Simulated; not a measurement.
# Simulated STM of Ir(100)-c(2x2)-Pb surface alloy, part 2 of 3

Aim: Tersoff-Hamann images and vacuum spectra of Ir(100)-c(2x2)-Pb surface alloy.

Plane-wave DFT, PBE, built-in PAW (the session's first sound run).

So far, work function, upper face (eV): step 2 (relaxation) 3.78.

**3. Images and spectra**

This step: plane-wave DFT, PBE, built-in PAW; Tersoff-Hamann images.

In the Tersoff-Hamann model the current follows the density of the states between the Fermi level and the bias, at the tip's place. That density is a faint tail, so the mesh is dense, empty bands are added and converged tightly, and narrow windows give the spectrum.

Contents of input.yaml:

```yaml
crystal:
  lattice:
    - [3.84, 0.0, 0.0]
    - [0.0, 3.84, 0.0]
    - [0.0, 0.0, 23.14]
  atoms:
    - { symbol: Ir, position: [0.0, 0.5, 0.3673292999] }
    - { symbol: Ir, position: [0.5, 0.0, 0.3673292999] }
    - { symbol: Ir, position: [0.0, 0.0, 0.4503025065] }
    - { symbol: Ir, position: [0.5, 0.5, 0.4503025065] }
    - { symbol: Ir, position: [0.0, 0.5, 0.5328547762] }
    - { symbol: Ir, position: [0.5, 0.0, 0.5328547762] }
    - { symbol: Ir, position: [0.0, 0.0, 0.6144207725] }
    - { symbol: Pb, position: [0.5, 0.5, 0.6515143551] }
kpoints:
  mp_grid: { grid: [16, 16, 1] }
hamiltonian:
  xc: pbe
scf:
  occupations: { method: fermi_dirac, width: 0.05 }
  convergence: { dr2_threshold: 1.0e-09 }
  n_extra_bands: 18
efield:
  axis: 3
  dipole_correction: true
  ramp_position: 0.97
  ramp_width: 0.06
output:
  band_densities:
    - { e_range: [-0.05, 0] }
    - { e_range: [-0.4, 0] }
    - { e_range: [-1.2, 0] }
    - { e_range: [0, 0.05] }
    - { e_range: [0, 0.4] }
    - { e_range: [0, 1.2] }
    - { e_range: [-2.0, -1.8] }
    - { e_range: [-1.8, -1.6] }
    - { e_range: [-1.6, -1.4] }
    - { e_range: [-1.4, -1.2] }
    - { e_range: [-1.2, -1.0] }
    - { e_range: [-1.0, -0.8] }
    - { e_range: [-0.8, -0.6] }
    - { e_range: [-0.6, -0.4] }
    - { e_range: [-0.4, -0.2] }
    - { e_range: [-0.2, 0.0] }
    - { e_range: [0.0, 0.2] }
    - { e_range: [0.2, 0.4] }
    - { e_range: [0.4, 0.6] }
    - { e_range: [0.6, 0.8] }
    - { e_range: [0.8, 1.0] }
    - { e_range: [1.0, 1.2] }
    - { e_range: [1.2, 1.4] }
    - { e_range: [1.4, 1.6] }
    - { e_range: [1.6, 1.8] }
    - { e_range: [1.8, 2.0] }
  band_residual_tolerance: 0.0001
  dos: { projected: true, e_range: [-5, 4] }
  write_potential: true
  write_density: true
  volumetric_format: npy
```

Command:

```sh
$ dft run input.yaml --threads 2 --pin off --max-ram 3072MiB --backend cpu --events-out ev --progress --plain --runs-dir out
```

Numbers of over 12 decimals in the logs are rounded to 6 here.

Log:

```text
[...]
Crystal: 8 atoms, lattice volume = 341.213 Å³
Basis set: ecut = 420 eV, 6717 PW (Γ)
Bands: 85, of which v1, the nominal top of the filled ones, is band 67 counted from 1 (66 counted from 0)
Symmetry: 8 space group operations
[...]
k-points: 45 of 256
[...]
SCF iter   1: F=—  HF=-95449.546999 eV  |F-HF|=—  |Δ(HF+E_count)|=         —  Δρ=9.82e-3  dr2=2.19e0  ethr=1.77e-3  p=0.136 e·Å  D=7.21e-2 V/Å  ΔV_dip=-1.67 eV  dr2_dipole=2.46e-1  V_vac-E_F(+/−)=3.60/5.27 eV  ⟨swp⟩=8.0  Hψ=17287  notcnv=0  defer=90
[...]
SCF iter  11: F=-95449.466704 eV  HF=-95449.466704 eV  |F-HF|=7.42e-10  |Δ(HF+E_count)|=   4.77e-9  Δρ=2.06e-7  dr2=4.19e-10  ethr=1.00e-12  p=0.138 e·Å  D=7.30e-2 V/Å  ΔV_dip=-1.69 eV  dr2_dipole=6.15e-14  V_vac-E_F(+/−)=3.77/5.46 eV  ⟨swp⟩=18.4  Hψ=15478  notcnv=0
SCF 1 converged in 11 iterations: F = -95449.466704 eV  dr2 = 4.19e-10
[...]
WARN: The output density's exchange-correlation potential varies sharply where the density is thin. Do not read a vacuum level from v_tot or v_xc, or from such a field of the output density. On a cell that repeats whose density bears no net charge and no dipole along the vacuum's axis use v_es (v_loc + v_h of the components); under efield.dipole_correction with no amplitude use v_es + v_field, which holds any externa [...]
SCF converged after 11 iterations
Free energy (F): -95449.466704 eV
[...]
Internal energy: -95449.393938 eV  (E = F + TS)
E sigma→0 (E₀):  -95449.430321 eV
Entropy (-TS):   -0.072766 eV (-9.096 meV/atom)
Fermi energy:    5.458366 eV
Dipole field:    D = 0.073004 V/Å  (p = 0.137661 e·Å, saw-weighted, corrected)
Work function:   Φ+ = 3.7698 eV   Φ− = 5.4591 eV
[...]
--- Band table (eV; the first three rows and the last of 45) ---
  k-point 0: bands = [... 63 lower, 5.5786, 5.7939, 6.1796, 6.4323, 6.4344, 6.4344, 6.4857, 6.9650, ... 14 higher]
  k-point 1: bands = [... 63 lower, 5.5704, 5.7125, 5.9079, 6.1521, 6.4297, 6.4454, 6.7221, 7.0334, ... 14 higher]
  k-point 2: bands = [... 63 lower, 5.4701, 5.5976, 5.8123, 6.0661, 6.1675, 6.3545, 6.4272, 6.7782, ... 14 higher]
  k-point 44: bands = [... 63 lower, 4.8553, 5.3812, 5.4092, 5.8435, 5.8435, 6.0738, 6.1334, 6.3984, ... 14 higher]
--- Band densities, each state counted as filled ---
  window                                       electrons  max residual (eV)  cut levels
  e_range: [-0.05, 0]                           0.218750             4.7e-6           0
  e_range: [-0.4, 0]                            3.578125             4.7e-6           0
  e_range: [-1.2, 0]                           12.179688             4.7e-6           0
  e_range: [0, 0.05]                            0.281250             6.1e-6           0
  e_range: [0, 0.4]                             3.671875             3.2e-5           0
  e_range: [0, 1.2]                            10.921875             4.4e-5           0
  e_range: [-2, -1.8]                           1.906250             2.4e-6           0
  e_range: [-1.8, -1.6]                         1.781250             2.5e-6           0
  e_range: [-1.6, -1.4]                         1.921875             3.2e-6           0
  e_range: [-1.4, -1.2]                         2.195312             3.0e-6           0
  e_range: [-1.2, -1]                           2.085938             2.6e-6           0
  e_range: [-1, -0.8]                           1.921875             3.1e-6           0
  e_range: [-0.8, -0.6]                         2.570312             3.1e-6           0
  e_range: [-0.6, -0.4]                         2.023438             3.2e-6           0
  e_range: [-0.4, -0.2]                         1.796875             3.1e-6           0
  e_range: [-0.2, 0]                            1.781250             4.7e-6           0
  e_range: [0, 0.2]                             1.929688             3.2e-5           0
  e_range: [0.2, 0.4]                           1.742188             2.8e-5           0
  e_range: [0.4, 0.6]                           1.531250             4.1e-5           0
  e_range: [0.6, 0.8]                           1.570312             4.1e-5           0
  e_range: [0.8, 1]                             2.312500             4.4e-5           0
  e_range: [1, 1.2]                             1.835938             4.3e-5           0
  e_range: [1.2, 1.4]                           1.265625             4.5e-5           0
  e_range: [1.4, 1.6]                           0.539062             2.9e-5           0
  e_range: [1.6, 1.8]                           0.968750             2.8e-5           0
  e_range: [1.8, 2]                             0.453125             2.0e-5           0
```

Wall time 3.1 min (2 threads of Arm Neoverse N1, shared host); peak memory 1.5 GiB.

The column dr2 measures how far the density is from self-consistency, as an energy; F and HF (Harris–Foulkes) agree once it is small.

Numbers from this step:

* energy at zero smearing: -95449.4303 eV
* work function, upper face: 3.770 eV
* work function, lower face: 5.459 eV
* dipole along the normal: 0.1377 e·Å
* decay constant at -0.05 V: 1.373 Å⁻¹
* decay constant at -0.4 V: 1.142 Å⁻¹
* decay constant at -1.2 V: 1.192 Å⁻¹
* decay constant at +0.05 V: 1.128 Å⁻¹
* decay constant at +0.4 V: 1.060 Å⁻¹
* decay constant at +1.2 V: 1.006 Å⁻¹
* step between the vacuum levels: -1.689 eV

Tip height over the top atom over a1 and a2. Constant current at the density 8.933e-07 e/Å^3, sample bias +0.05 V.

Values in Å, 12 rows by 16 columns, each cell a mean:
```
3.80 3.81 3.82 3.85 3.87 3.89 3.91 3.92 3.92 3.91 3.90 3.88 3.86 3.84 3.82 3.81
3.82 3.83 3.85 3.89 3.92 3.95 3.97 3.99 3.99 3.98 3.96 3.94 3.91 3.87 3.84 3.82
3.84 3.86 3.90 3.94 3.99 4.03 4.05 4.07 4.08 4.07 4.04 4.01 3.97 3.92 3.88 3.85
3.87 3.89 3.94 3.99 4.05 4.09 4.12 4.14 4.15 4.14 4.11 4.08 4.03 3.97 3.92 3.88
3.89 3.92 3.97 4.03 4.09 4.14 4.17 4.19 4.20 4.19 4.16 4.12 4.07 4.00 3.95 3.90
3.90 3.93 3.98 4.05 4.11 4.16 4.19 4.21 4.22 4.21 4.18 4.14 4.09 4.02 3.96 3.91
3.89 3.92 3.98 4.04 4.10 4.15 4.19 4.21 4.21 4.20 4.17 4.13 4.08 4.01 3.95 3.91
3.88 3.91 3.96 4.02 4.08 4.12 4.16 4.18 4.18 4.17 4.14 4.10 4.05 3.99 3.94 3.89
3.86 3.88 3.92 3.97 4.02 4.06 4.10 4.11 4.12 4.11 4.08 4.05 4.00 3.95 3.90 3.87
3.83 3.85 3.88 3.92 3.96 3.99 4.02 4.03 4.04 4.03 4.01 3.98 3.94 3.90 3.86 3.84
3.81 3.82 3.84 3.87 3.89 3.92 3.94 3.95 3.95 3.95 3.93 3.91 3.88 3.85 3.83 3.81
3.80 3.80 3.82 3.84 3.86 3.88 3.89 3.90 3.90 3.90 3.88 3.87 3.85 3.83 3.81 3.80
```
Columns: a1 from 0 to 0.963; rows upwards: a2 from 0 to 0.963.

Tip height over the top atom over a1 and a2. Constant current at the density 4.312e-04 e/Å^3, sample bias +0.4 V.

Ten even steps from '_' (2.05 Å) to '@' (2.87 Å):
```
________________........::::::::........______________
____________......::::::::::::::::::::......__________
__________....::::--------------------::::....________
________....::----====================----::....______
______....::----====++++++++++++++++====----::....____
____....::----==++++****************++++==----::....__
____..::----==++****################****++==----::..__
......::--==++****####%%%%%%%%%%%%####****++==--::....
....::--====++**####%%%%%%%%%%%%%%%%####**++====--::..
....::--==++**####%%%%@@@@@@@@@@@@%%%%####**++==--::..
....::--==++**##%%%%@@@@@@@@@@@@@@@@%%%%##**++==--::..
..::::--==++**##%%%%@@@@@@@@@@@@@@@@%%%%##**++==--::::
..::::--==++**##%%%%@@@@@@@@@@@@@@@@%%%%##**++==--::::
..::::--==++**##%%%%@@@@@@@@@@@@@@@@%%%%##**++==--::::
..::::--==++**##%%%%@@@@@@@@@@@@@@@@%%%%##**++==--::::
....::--==++**##%%%%@@@@@@@@@@@@@@@@%%%%##**++==--::..
....::--==++**####%%%%@@@@@@@@@@@@%%%%####**++==--::..
....::--====++**####%%%%%%%%%%%%%%%%####**++====--::..
......::--==++****####%%%%%%%%%%%%####****++==--::....
____..::----==++****################****++==----::..__
____....::----==++++****************++++==----::....__
______....::----====++++++++++++++++====----::....____
________....::----====================----::....______
__________....::::--------------------::::....________
____________......::::::::::::::::::::......__________
________________........::::::::........______________
________________........................______________
```
Columns: a1 from 0 to 0.963; rows upwards: a2 from 0 to 0.963.

Tip height over the top atom over a1 and a2. Constant current at the density 1.871e-05 e/Å^3, sample bias +0.4 V.

Values in Å, 12 rows by 16 columns, each cell a mean:
```
3.83 3.84 3.85 3.88 3.90 3.92 3.94 3.95 3.96 3.95 3.94 3.92 3.89 3.87 3.85 3.83
3.85 3.86 3.88 3.91 3.94 3.97 3.99 4.00 4.00 4.00 3.98 3.96 3.93 3.90 3.87 3.85
3.88 3.89 3.92 3.95 3.99 4.02 4.05 4.06 4.06 4.06 4.04 4.01 3.98 3.94 3.91 3.88
3.91 3.92 3.96 4.00 4.04 4.07 4.10 4.12 4.12 4.11 4.09 4.06 4.02 3.98 3.94 3.92
3.93 3.95 3.98 4.03 4.07 4.11 4.14 4.16 4.16 4.15 4.13 4.10 4.06 4.01 3.97 3.94
3.94 3.96 4.00 4.05 4.09 4.13 4.16 4.17 4.18 4.17 4.14 4.11 4.07 4.02 3.98 3.95
3.94 3.96 3.99 4.04 4.08 4.12 4.15 4.17 4.17 4.16 4.14 4.11 4.07 4.02 3.98 3.95
3.92 3.94 3.97 4.02 4.06 4.10 4.13 4.14 4.14 4.14 4.11 4.08 4.04 4.00 3.96 3.93
3.90 3.91 3.94 3.98 4.02 4.05 4.08 4.09 4.10 4.09 4.07 4.04 4.00 3.96 3.93 3.90
3.86 3.88 3.90 3.93 3.97 4.00 4.02 4.03 4.04 4.03 4.01 3.99 3.95 3.92 3.89 3.87
3.84 3.85 3.87 3.89 3.92 3.95 3.97 3.98 3.98 3.97 3.96 3.94 3.91 3.88 3.86 3.84
3.82 3.83 3.85 3.87 3.89 3.92 3.93 3.94 3.95 3.94 3.93 3.91 3.88 3.86 3.84 3.83
```
Columns: a1 from 0 to 0.963; rows upwards: a2 from 0 to 0.963.

Tip height over the top atom over a1 and a2. Constant current at the density 1.875e-04 e/Å^3, sample bias -0.4 V.

Ten even steps from '_' (2.23 Å) to '@' (2.79 Å):
```
::::::::::::::......________________......::::::::::::
::::::::::::::::........................::::::::::::::
::::::::::::::::::::::::::::::::::::::::::::::::::::::
::::::::::::::----------------------------::::::::::::
::::::::::--------====================--------::::::::
..::::::::----====++++++++++++++++++++====----::::::::
....::::----====++++****************++++====----::::..
......::----==++****################****++==----::....
__....::--==++++**####%%%%%%%%%%%%####**++++==--::....
____..::--==++**####%%%%@@@@@@@@%%%%####**++==--::..__
____..::--==++**##%%%%@@@@@@@@@@@@%%%%##**++==--::..__
____..::--==++**##%%@@@@@@@@@@@@@@@@%%##**++==--::..__
____..::--==++**##%%@@@@@@@@@@@@@@@@%%##**++==--::..__
____..::--==++**##%%@@@@@@@@@@@@@@@@%%##**++==--::..__
____..::--==++**##%%@@@@@@@@@@@@@@@@%%##**++==--::..__
____..::--==++**##%%%%@@@@@@@@@@@@%%%%##**++==--::..__
____..::--==++**####%%%%@@@@@@@@%%%%####**++==--::..__
__....::--==++++**####%%%%%%%%%%%%####**++++==--::....
......::----==++****################****++==----::....
....::::----====++++****************++++====----::::..
..::::::::----====++++++++++++++++++++====----::::::::
::::::::::--------====================--------::::::::
::::::::::::::----------------------------::::::::::::
::::::::::::::::::::::::::::::::::::::::::::::::::::::
::::::::::::::::........................::::::::::::::
::::::::::::::......________________......::::::::::::
::::::::::::......____________________......::::::::::
```
Columns: a1 from 0 to 0.963; rows upwards: a2 from 0 to 0.963.

Density over a1 and a2. Constant height 4 Å over the top atom, sample bias +1.2 V.

Ten even steps from '_' (0.56 × 1e-4 e/Å³) to '@' (1.09 × 1e-4 e/Å³):
```
____________........::::::::::::::::........__________
____________......::::::::::::::::::::......__________
__________......::::::------------::::::......________
________......::::--------------------::::......______
______......::::----================----::::......____
..........::::----====++++++++++++====----::::........
........::::----==++++++********++++++==----::::......
......::::----==++++****########****++++==----::::....
....::::----==++++**######%%%%######**++++==----::::..
::::::::--====++**####%%%%%%%%%%%%####**++====--::::::
::::::----==++++**##%%%%@@@@@@@@%%%%##**++++==----::::
::::::----==++**####%%@@@@@@@@@@@@%%####**++==----::::
::::::----==++**##%%%%@@@@@@@@@@@@%%%%##**++==----::::
::::::----==++**##%%%%@@@@@@@@@@@@%%%%##**++==----::::
::::::----==++**####%%@@@@@@@@@@@@%%####**++==----::::
::::::----==++++**##%%%%@@@@@@@@%%%%##**++++==----::::
::::::::--====++**####%%%%%%%%%%%%####**++====--::::::
....::::----==++++**######%%%%######**++++==----::::..
......::::----==++++****########****++++==----::::....
........::::----==++++++********++++++==----::::......
..........::::----====++++++++++++====----::::........
______......::::----================----::::......____
________......::::--------------------::::......______
__________......::::::------------::::::......________
____________......::::::::::::::::::::......__________
____________........::::::::::::::::........__________
____________........::::::::::::::::........__________
```
Columns: a1 from 0 to 0.963; rows upwards: a2 from 0 to 0.963.

Table of local density of states 4 A over the top atom by energy, zero at the Fermi level; values in e/(Å³ eV):

| energy (eV) | mean over the cell | over Pb (atom 8) | over Ir (atom 7) |
| --- | --- | --- | --- |
| -1.90 | 1.1e-5 | 1.1e-5 | 1.0e-5 |
| -1.70 | 1.0e-5 | 1.1e-5 | 1.0e-5 |
| -1.50 | 2.4e-5 | 2.5e-5 | 2.4e-5 |
| -1.30 | 2.3e-5 | 2.7e-5 | 2.4e-5 |
| -1.10 | 1.2e-5 | 1.3e-5 | 1.2e-5 |
| -0.90 | 7.5e-6 | 6.2e-6 | 9.1e-6 |
| -0.70 | 2.8e-5 | 1.7e-5 | 4.0e-5 |
| -0.50 | 1.1e-5 | 9.9e-6 | 1.2e-5 |
| -0.30 | 1.2e-5 | 1.1e-5 | 1.3e-5 |
| -0.10 | 1.9e-5 | 3.1e-5 | 1.5e-5 |
| -0.03 | 8.8e-6 | 3.0e-5 | 1.0e-7 |
| 0.03 | 1.8e-5 | 3.1e-5 | 1.2e-5 |
| 0.10 | 3.5e-5 | 6.0e-5 | 2.2e-5 |
| 0.30 | 5.8e-5 | 8.2e-5 | 4.4e-5 |
| 0.50 | 3.7e-5 | 4.8e-5 | 3.1e-5 |
| 0.70 | 2.3e-5 | 2.0e-5 | 3.0e-5 |
| 0.90 | 1.0e-4 | 1.3e-4 | 8.3e-5 |
| 1.10 | 1.2e-4 | 2.0e-4 | 6.7e-5 |
| 1.30 | 1.7e-4 | 2.0e-4 | 1.5e-4 |
| 1.50 | 1.8e-4 | 2.4e-4 | 1.3e-4 |
| 1.70 | 3.7e-4 | 5.5e-4 | 2.4e-4 |
| 1.90 | 2.2e-4 | 3.8e-4 | 1.0e-4 |

(Continued in part 3 of 3.)

[Logs are printed without paths, hosts, clocks, repeated set-up lines and the standing remarks that a program may print on its own settings, such as how far it seeks lower states.]

[Hosts, paths, dates, database ids (printed as entryN), source tags and the programs' standing remarks are cut or masked in the printed files.]
